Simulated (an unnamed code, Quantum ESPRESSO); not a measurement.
# Charging Al(111), 5 layers, part 2 of 6

Wanted: the capacitance of Al(111), 5 layers by the effective screening medium.

Quantum ESPRESSO 7.5; plane-wave DFT, PBE, GBRV ultrasoft pseudopotentials; geometry by the unnamed code with PAW datasets.

So far. Step 2 (Geometry from the unnamed code):  Held were the atoms numbered 1, 2 and 3; the forces quoted are those on the free ones.

**3. Self-consistent run: charge -0.0213 e**

ESM with bc3 puts vacuum below and a metal electrode at the cell's upper end, z = c/2, which holds the counter charge and sets the zero of potential. tot_charge counts missing electrons, so a negative value adds electrons. The energies and forces that the log prints for charged cells are not used here.

Level of this step: plane-wave DFT, PBE, GBRV ultrasoft pseudopotentials (Quantum ESPRESSO 7.5).

Input file q0.in:

```
&control
  prefix = 'q0'
  outdir = './out'
  pseudo_dir = './pseudo'
  calculation = 'scf'
  tprnfor = .true.
/
&system
  ibrav = 0
  nat = 5
  ntyp = 1
  ecutwfc = 40
  ecutrho = 200
  occupations = 'smearing'
  smearing = 'mv'
  degauss = 0.02
  assume_isolated = 'esm'
  esm_bc = 'bc3'
  tot_charge = -0.0213
/
&electrons
  conv_thr = 1e-08
  mixing_beta = 0.4
  electron_maxstep = 120
  mixing_mode = 'local-TF'
/
ATOMIC_SPECIES
  Al  26.9815  al_pbe_v1.uspp.F.UPF
CELL_PARAMETERS angstrom
  2.86378246382125 0.00000000000000 0.00000000000000
  1.43189123191063 2.48010836458159 0.00000000000000
  0.00000000000000 0.00000000000000 24.35307436090000
ATOMIC_POSITIONS crystal
  Al  0.666666666667 0.666666666667 -0.130734373337
  Al  0.000000000000 0.000000000000 -0.034719038437
  Al  0.333333333333 0.333333333333 0.061296296463
  Al  0.666666666667 0.666666666667 0.156969526821
  Al  0.000000000000 -0.000000000000 0.253922105430
K_POINTS automatic
  12 12 1 0 0 0
```

Command:

```
$ OMP_NUM_THREADS=1 mpirun -n 2 pw.x -nk 2 -in q0.in > q0.out
```

Output:

```text
Program PWSCF v.7.5 starts
[citation notice left out]

     Parallel version (MPI & OpenMP), running on       2 processor cores
     Number of MPI processes:                 2
     Threads/MPI process:                     1

     MPI processes distributed on     1 nodes
[...]
Current dimensions of program PWSCF are:
     Max number of different atomic species (ntypx) = 10
     Max number of k-points (npk) =  40000
     Max angular momentum in pseudopotentials (lmaxx) =  4
     Message from routine setup:
     using ibrav=0 with symmetry is DISCOURAGED, use correct ibrav instead

     K-points division:     npool     =       2
     Subspace diagonalization in iterative solution of the eigenvalue problem:
     a serial algorithm will be used

     G-vector sticks info
     --------------------
     sticks:   dense  smooth     PW     G-vecs:    dense   smooth      PW
     Sum         409     313    109                55683    39749    7413

     Using Slab Decomposition

     bravais-lattice index     =            0
     lattice parameter (alat)  =       5.4118  a.u.
     unit-cell volume          =    1167.2425 (a.u.)^3
     number of atoms/cell      =            5
     number of atomic types    =            1
     number of electrons       =        15.02
     number of Kohn-Sham states=           12
     kinetic-energy cutoff     =      40.0000  Ry
     charge density cutoff     =     200.0000  Ry
     scf convergence threshold =      1.0E-08
     mixing beta               =       0.4000
     number of iterations used =            8  local-TF  mixing
     Exchange-correlation= SLA  PW   PBE  PBE
                           (   1   4   3   4   0   0   0)

     Effective Screening Medium Method
     =================================
     Boundary Conditions: Vacuum-Slab-Metal
     total charge in unit cell        =  -0.0213
     grid points for fit at edges     =        4

     celldm(1)=   5.411765  celldm(2)=   0.000000  celldm(3)=   0.000000
     celldm(4)=   0.000000  celldm(5)=   0.000000  celldm(6)=   0.000000

     crystal axes: (cart. coord. in units of alat)
               a(1) = (   1.000000   0.000000   0.000000 )
               a(2) = (   0.500000   0.866025   0.000000 )
               a(3) = (   0.000000   0.000000   8.503814 )

     reciprocal axes: (cart. coord. in units 2 pi/alat)
               b(1) = (  1.000000 -0.577350  0.000000 )
               b(2) = (  0.000000  1.154701  0.000000 )
               b(3) = (  0.000000  0.000000  0.117594 )

     PseudoPot. # 1 for Al read from file:
     ./pseudo/al_pbe_v1.uspp.F.UPF
     Pseudo is Ultrasoft + core correction, Zval =  3.0
     Generated by new atomic code, or converted to UPF format
     Using radial grid of  893 points,  3 beta functions with:
                l(1) =   0
                l(2) =   1
                l(3) =   2
     Q(r) pseudized with  8 coefficients,  rinner =    0.900   0.900   0.900
                                                       0.900   0.900

     atomic species   valence    mass     pseudopotential
     Al                3.00    26.98150     Al( 1.00)

      6 Sym. Ops. (no inversion) found

   Cartesian axes

     site n.     atom                  positions (alat units)
         1        Al     tau(   1) = (   1.0000000   0.5773503  -1.1117408  )
         2        Al     tau(   2) = (   0.0000000   0.0000000  -0.2952443  )
         3        Al     tau(   3) = (   0.5000000   0.2886751   0.5212523  )
         4        Al     tau(   4) = (   1.0000000   0.5773503   1.3348397  )
         5        Al     tau(   5) = (   0.0000000   0.0000000   2.1593064  )

     number of k points=    19  Marzari-Vanderbilt smearing, width (Ry)=  0.0200
                       cart. coord. in units 2pi/alat
        k(    1) = (   0.0000000   0.0000000   0.0000000), wk =   0.0138889
        k(    2) = (   0.0000000   0.0962250   0.0000000), wk =   0.0833333
        k(    3) = (   0.0000000   0.1924501   0.0000000), wk =   0.0833333
        k(    4) = (   0.0000000   0.2886751   0.0000000), wk =   0.0833333
        k(    5) = (   0.0000000   0.3849002   0.0000000), wk =   0.0833333
        k(    6) = (   0.0000000   0.4811252   0.0000000), wk =   0.0833333
        k(    7) = (   0.0000000  -0.5773503   0.0000000), wk =   0.0416667
        k(    8) = (   0.0833333   0.1443376   0.0000000), wk =   0.0833333
        k(    9) = (   0.0833333   0.2405626   0.0000000), wk =   0.1666667
        k(   10) = (   0.0833333   0.3367877   0.0000000), wk =   0.1666667
[...]
k(   19) = (   0.3333333  -0.5773503   0.0000000), wk =   0.0277778

     Dense  grid:    55683 G-vectors     FFT dimensions: (  25,  25, 216)

     Smooth grid:    39749 G-vectors     FFT dimensions: (  24,  24, 192)

     Initial potential from superposition of free atoms

     starting charge      14.9877, renormalised to      15.0213

     negative rho (up, down):  1.407E-04 0.000E+00
     Starting wfcs are   20 randomized atomic wfcs

     Self-consistent Calculation

     iteration #  1     ecut=    40.00 Ry     beta= 0.40
     Davidson diagonalization with overlap
     ethr =  1.00E-02,  avg # of iterations =  5.1

     negative rho (up, down):  3.248E-04 0.000E+00

     total energy              =     -33.31938914 Ry
     estimated scf accuracy    <       2.46077993 Ry

     iteration #  2     ecut=    40.00 Ry     beta= 0.40
[...]
negative rho (up, down):  1.053E-03 0.000E+00

[...]
total energy              =     -33.31964116 Ry
     estimated scf accuracy    <       0.78861532 Ry

     iteration #  3     ecut=    40.00 Ry     beta= 0.40
[...]
negative rho (up, down):  4.431E-04 0.000E+00

[...]
total energy              =     -33.36321656 Ry
     estimated scf accuracy    <       0.02316713 Ry

     iteration #  4     ecut=    40.00 Ry     beta= 0.40
[...]
c_bands:  2 eigenvalues not converged
     c_bands:  1 eigenvalues not converged
     c_bands:  1 eigenvalues not converged
     c_bands:  1 eigenvalues not converged
     c_bands:  2 eigenvalues not converged
[...]
negative rho (up, down):  1.492E-04 0.000E+00

[...]
estimated scf accuracy    <       0.02663851 Ry

     iteration #  6     ecut=    40.00 Ry     beta= 0.40
[...]
c_bands:  1 eigenvalues not converged
[...]
negative rho (up, down):  1.034E-05 0.000E+00

[...]
total energy              =     -33.49221468 Ry
     estimated scf accuracy    <       0.01710324 Ry

     iteration #  7     ecut=    40.00 Ry     beta= 0.40
[...]
negative rho (up, down):  5.407E-05 0.000E+00

[...]
total energy              =     -33.48936979 Ry
     estimated scf accuracy    <       0.02510792 Ry

     iteration #  8     ecut=    40.00 Ry     beta= 0.40
[...]
total energy              =     -33.48717649 Ry
     estimated scf accuracy    <       0.01952366 Ry

     iteration #  9     ecut=    40.00 Ry     beta= 0.40
[...]
total energy              =     -33.48718303 Ry
     estimated scf accuracy    <       0.01028011 Ry

     iteration # 10     ecut=    40.00 Ry     beta= 0.40
[...]
c_bands:  4 eigenvalues not converged
     c_bands:  1 eigenvalues not converged
     c_bands:  1 eigenvalues not converged
[...]
negative rho (up, down):  1.198E-08 0.000E+00

[...]
total energy              =     -33.48650831 Ry
     estimated scf accuracy    <       0.01238086 Ry

     iteration # 11     ecut=    40.00 Ry     beta= 0.40
[...]
c_bands:  1 eigenvalues not converged
[...]
negative rho (up, down):  4.975E-06 0.000E+00

[...]
total energy              =     -33.48778205 Ry
     estimated scf accuracy    <       0.00326865 Ry

     iteration # 12     ecut=    40.00 Ry     beta= 0.40
[...]
c_bands:  3 eigenvalues not converged
     c_bands:  1 eigenvalues not converged
     c_bands:  1 eigenvalues not converged
     c_bands:  2 eigenvalues not converged
     c_bands:  1 eigenvalues not converged
[...]
negative rho (up, down):  7.071E-06 0.000E+00

[...]
total energy              =     -33.48876636 Ry
     estimated scf accuracy    <       0.00561735 Ry

     iteration # 13     ecut=    40.00 Ry     beta= 0.40
[...]
c_bands:  1 eigenvalues not converged
     c_bands:  1 eigenvalues not converged
     c_bands:  1 eigenvalues not converged
     c_bands:  1 eigenvalues not converged
[...]
negative rho (up, down):  6.469E-05 0.000E+00

[...]
total energy              =     -33.48990123 Ry
     estimated scf accuracy    <       0.00296767 Ry

     iteration # 14     ecut=    40.00 Ry     beta= 0.40
[...]
c_bands:  1 eigenvalues not converged
     c_bands:  1 eigenvalues not converged
[...]
negative rho (up, down):  5.907E-04 0.000E+00

[...]
total energy              =     -33.49016986 Ry
     estimated scf accuracy    <       0.00344437 Ry

[...]
iteration # 32     ecut=    40.00 Ry     beta= 0.40
[...]
negative rho (up, down):  1.367E-04 0.000E+00

[...]
total energy              =     -33.49098784 Ry
     estimated scf accuracy    <       0.00000008 Ry

     iteration # 33     ecut=    40.00 Ry     beta= 0.40
[...]
c_bands:  5 eigenvalues not converged
[...]
negative rho (up, down):  1.362E-04 0.000E+00

[...]
total energy              =     -33.49099258 Ry
     estimated scf accuracy    <       0.00000013 Ry

     iteration # 34     ecut=    40.00 Ry     beta= 0.40
[...]
negative rho (up, down):  1.395E-04 0.000E+00

[...]
total energy              =     -33.49098546 Ry
     estimated scf accuracy    <       0.00000011 Ry

     iteration # 35     ecut=    40.00 Ry     beta= 0.40
[...]
negative rho (up, down):  1.410E-04 0.000E+00

[...]
total energy              =     -33.49098729 Ry
     estimated scf accuracy    <       0.00000012 Ry

     iteration # 36     ecut=    40.00 Ry     beta= 0.40
[...]
negative rho (up, down):  1.460E-04 0.000E+00

[...]
total energy              =     -33.49098843 Ry
     estimated scf accuracy    <       0.00000009 Ry

     iteration # 37     ecut=    40.00 Ry     beta= 0.40
[...]
negative rho (up, down):  1.429E-04 0.000E+00

[...]
total energy              =     -33.49098349 Ry
     estimated scf accuracy    <       0.00000006 Ry

     iteration # 38     ecut=    40.00 Ry     beta= 0.40
[...]
negative rho (up, down):  1.467E-04 0.000E+00

[...]
total energy              =     -33.49098258 Ry
     estimated scf accuracy    <       0.00000003 Ry

     iteration # 39     ecut=    40.00 Ry     beta= 0.40
[...]
negative rho (up, down):  1.461E-04 0.000E+00

[...]
End of self-consistent calculation

          k = 0.0000 0.0000 0.0000 (  5085 PWs)   bands (ev):

   -12.7296 -12.0288 -10.9201  -9.4092  -7.4894  -5.4593  -3.0440  -0.7462
     0.6815   1.6664   2.2153   3.9364

          k = 0.0000 0.0962 0.0000 (  5073 PWs)   bands (ev):

   -12.5626 -11.8624 -10.7546  -9.2449  -7.3258  -5.3014  -2.8874  -0.5914
     0.8446   1.8237   2.3766   4.0782

          k = 0.0000 0.1925 0.0000 (  5045 PWs)   bands (ev):

   -12.0626 -11.3641 -10.2591  -8.7531  -6.8367  -4.8286  -2.4223  -0.1395
     1.3231   2.2591   2.8268   3.4113

          k = 0.0000 0.2887 0.0000 (  4993 PWs)   bands (ev):

   -11.2326 -10.5371  -9.4371  -7.9380  -6.0295  -4.0462  -1.6871   0.1107
     0.8779   1.0470   2.0183   2.2267

          k = 0.0000 0.3849 0.0000 (  4984 PWs)   bands (ev):

   -10.0778  -9.3869  -8.2948  -6.8086  -4.9292  -3.0277  -2.3443  -1.6480
    -0.6403  -0.3452   0.7952   1.8499

          k = 0.0000 0.4811 0.0000 (  4934 PWs)   bands (ev):

    -8.6061  -7.9223  -6.8451  -5.4064  -4.7705  -4.1915  -3.3859  -2.8067
    -1.4999  -1.4641   0.3248   0.9431

[...]
the Fermi energy is    -1.8419 ev

!    total energy              =     -33.49098104 Ry
     estimated scf accuracy    <          7.6E-09 Ry
     smearing contrib. (-TS)   =      -0.00031100 Ry
     internal energy E=F+TS    =     -33.49067004 Ry

     The total energy is F=E-TS. E is the sum of the following terms:
     one-electron contribution =   -3670.29933644 Ry
     hartree contribution      =    1837.26194475 Ry
     xc contribution           =     -21.29082892 Ry
     ewald contribution        =    1820.83755058 Ry

     convergence has been achieved in  39 iterations

     negative rho (up, down):  1.461E-04 0.000E+00

     Forces acting on atoms (cartesian axes, Ry/au):

     atom    1 type  1   force =    -0.00000000   -0.00000000   -0.00214858
     atom    2 type  1   force =     0.00000000    0.00000000    0.00280909
     atom    3 type  1   force =    -0.00000000   -0.00000000   -0.00092233
     atom    4 type  1   force =     0.00000000    0.00000000    0.00034971
     atom    5 type  1   force =    -0.00000000   -0.00000000    0.00011812

     Total force =     0.003673     Total SCF correction =     0.000156

[...]
=------------------------------------------------------------------------------=
   JOB DONE.
=------------------------------------------------------------------------------=
[...]
```

Numbers from this step:

```
Fermi energy                                                   : -1.842 eV
vacuum line at the lower end of the cell, over the Fermi level : 4.106 eV
slope of the potential above                                   : -0.5420 eV/Å
vacuum line at the upper end of the cell, over the Fermi level : 1.842 eV
```

The potential energy, planar mean oscillates, so the rows of the table below give means over windows of 2.37 Å about each position, cut where the curve ends. Its maxima inside the range that stand out by 2 % of the span (Å: eV): -2.0: -0.486, 0.3: -0.462, 2.7: -0.543, 5.0: -0.376, 8.5: 3.60. Its minima: -3.2: -14.2, -0.8: -14.1, 1.5: -14.2, 3.8: -14.2, 6.2: -14.2.

Electrostatic potential energy of an electron; zero at the Fermi level. Table of potential energy, planar mean by z; means over each step:

```tsv
z (Å)	potential energy, planar mean (eV)
-10.99	4.11
-8.62	4.10
-6.26	4.02
-3.89	-4.75
-1.52	-6.78
0.85	-6.77
3.22	-6.77
5.59	-6.64
7.96	2.02
10.33	2.83
```

The run needed 39 iterations to bring the estimated error under 1e-08 Ry.

Inside the slab this potential holds the local part of the pseudopotentials, which can be repulsive at the nuclei; only its value in the vacuum has a meaning of its own.

Gauss's law asks for a slope of 180.95 q/A = -0.543 eV/Å in the gap; the run gives -0.542.

**4. SCF with pw.x: charge -0.0107 e**

The charge is stepped; where the run before has converged, its density is the start.

q1.in, as its differences from the input of step 3:

```diff
@@ -1,3 +1,3 @@
 &control
-  prefix = 'q0'
+  prefix = 'q1'
   outdir = './out'
@@ -18,3 +18,3 @@
   esm_bc = 'bc3'
-  tot_charge = -0.0213
+  tot_charge = -0.0107
 /
@@ -25,2 +25,3 @@
   mixing_mode = 'local-TF'
+  startingpot = 'file'
 /
```

Command:

```
$ cp -r out/q0.save out/q1.save
$ OMP_NUM_THREADS=1 mpirun -n 2 pw.x -nk 2 -in q1.in > q1.out
```

Output:

```text
[banner, memory and clock lines left out]
Program PWSCF v.7.5 starts
[...]
Message from routine setup:
[...]
number of electrons       =        15.01
     number of Kohn-Sham states=           12
     kinetic-energy cutoff     =      40.0000  Ry
     charge density cutoff     =     200.0000  Ry
[...]
number of k points=    19  Marzari-Vanderbilt smearing, width (Ry)=  0.0200
[...]
Dense  grid:    55683 G-vectors     FFT dimensions: (  25,  25, 216)
[...]
The initial density is read from file :
[...]
negative rho (up, down):  1.460E-04 0.000E+00
     Starting wfcs are   20 randomized atomic wfcs
[...]
negative rho (up, down):  2.126E-04 0.000E+00
[...]
estimated scf accuracy    <       0.84816662 Ry
[...]
negative rho (up, down):  3.465E-04 0.000E+00
[...]
estimated scf accuracy    <       0.19945516 Ry
[...]
negative rho (up, down):  4.104E-05 0.000E+00
[...]
estimated scf accuracy    <       0.00889561 Ry
[...]
negative rho (up, down):  2.197E-05 0.000E+00
[...]
estimated scf accuracy    <       0.00337336 Ry
[...]
negative rho (up, down):  1.759E-05 0.000E+00
[...]
estimated scf accuracy    <       0.00261404 Ry
[...]
negative rho (up, down):  1.837E-05 0.000E+00
[...]
estimated scf accuracy    <       0.00187765 Ry
[...]
negative rho (up, down):  1.163E-05 0.000E+00
[...]
estimated scf accuracy    <       0.00171528 Ry
[...]
negative rho (up, down):  2.477E-06 0.000E+00
[...]
estimated scf accuracy    <       0.00067323 Ry
[...]
negative rho (up, down):  3.744E-06 0.000E+00
[...]
estimated scf accuracy    <       0.00202133 Ry
[...]
negative rho (up, down):  1.598E-06 0.000E+00
[...]
estimated scf accuracy    <       0.00295502 Ry
[...]
negative rho (up, down):  9.928E-06 0.000E+00
[...]
estimated scf accuracy    <       0.00058955 Ry
[...]
negative rho (up, down):  9.260E-06 0.000E+00
[...]
estimated scf accuracy    <       0.00448440 Ry
[...]
negative rho (up, down):  1.091E-05 0.000E+00
[...]
estimated scf accuracy    <       0.00083150 Ry
[...]
negative rho (up, down):  5.318E-05 0.000E+00
[...]
estimated scf accuracy    <       0.00032356 Ry
[...]
negative rho (up, down):  7.255E-05 0.000E+00
[...]
estimated scf accuracy    <       0.00003831 Ry
[...]
negative rho (up, down):  7.515E-05 0.000E+00
[...]
estimated scf accuracy    <       0.00002919 Ry
[...]
negative rho (up, down):  1.095E-04 0.000E+00
[...]
estimated scf accuracy    <       0.00002958 Ry
[...]
negative rho (up, down):  1.444E-04 0.000E+00
[...]
estimated scf accuracy    <       0.00001587 Ry
[...]
negative rho (up, down):  1.393E-04 0.000E+00
[...]
estimated scf accuracy    <       0.00001103 Ry
[...]
negative rho (up, down):  1.391E-04 0.000E+00
[...]
estimated scf accuracy    <       0.00000409 Ry
[...]
negative rho (up, down):  1.362E-04 0.000E+00
[...]
estimated scf accuracy    <       0.00000199 Ry
[...]
negative rho (up, down):  1.435E-04 0.000E+00
[...]
estimated scf accuracy    <       0.00000117 Ry
[...]
negative rho (up, down):  1.576E-04 0.000E+00
[...]
estimated scf accuracy    <       0.00000028 Ry
[...]
negative rho (up, down):  1.592E-04 0.000E+00
[...]
estimated scf accuracy    <       0.00000010 Ry
[...]
negative rho (up, down):  1.596E-04 0.000E+00
[...]
estimated scf accuracy    <       0.00000010 Ry
[...]
negative rho (up, down):  1.593E-04 0.000E+00
[...]
estimated scf accuracy    <       0.00000008 Ry
[...]
negative rho (up, down):  1.566E-04 0.000E+00
[...]
the Fermi energy is    -2.9536 ev
!    total energy              =     -33.48904477 Ry
     estimated scf accuracy    <          9.7E-09 Ry
     smearing contrib. (-TS)   =      -0.00034057 Ry
     internal energy E=F+TS    =     -33.48870420 Ry
[...]
one-electron contribution =   -3669.07578276 Ry
     hartree contribution      =    1836.03645509 Ry
     xc contribution           =     -21.28692710 Ry
     ewald contribution        =    1820.83755058 Ry
     convergence has been achieved in  27 iterations
     negative rho (up, down):  1.566E-04 0.000E+00
[...]
Total force =     0.003687     Total SCF correction =     0.000095
[...]
```

This step gave:

* Fermi energy: -2.954 eV
* vacuum line at the lower end of the cell, over the Fermi level: 4.107 eV
* slope of the potential above: -0.2723 eV/Å
* vacuum line at the upper end of the cell, over the Fermi level: 2.954 eV

The electrode's potential over the Fermi level goes from 1.842 to 2.954 eV, the far face's from 4.106 to 4.107 eV.

(Continued in part 3 of 6.)

[Logs are printed without paths, hosts, clocks, repeated set-up lines and the standing remarks that a program may print on its own settings, such as how far it seeks lower states.]

[Hosts, paths, dates, database ids (printed as entryN), source tags and the programs' standing remarks are cut or masked in the printed files.]

[Maps of the electrostatic potential energy from the unnamed code leave out the sawtooth potential of an applied field or a dipole correction, so their vacuum need not be flat; planar profiles and work functions include it.]
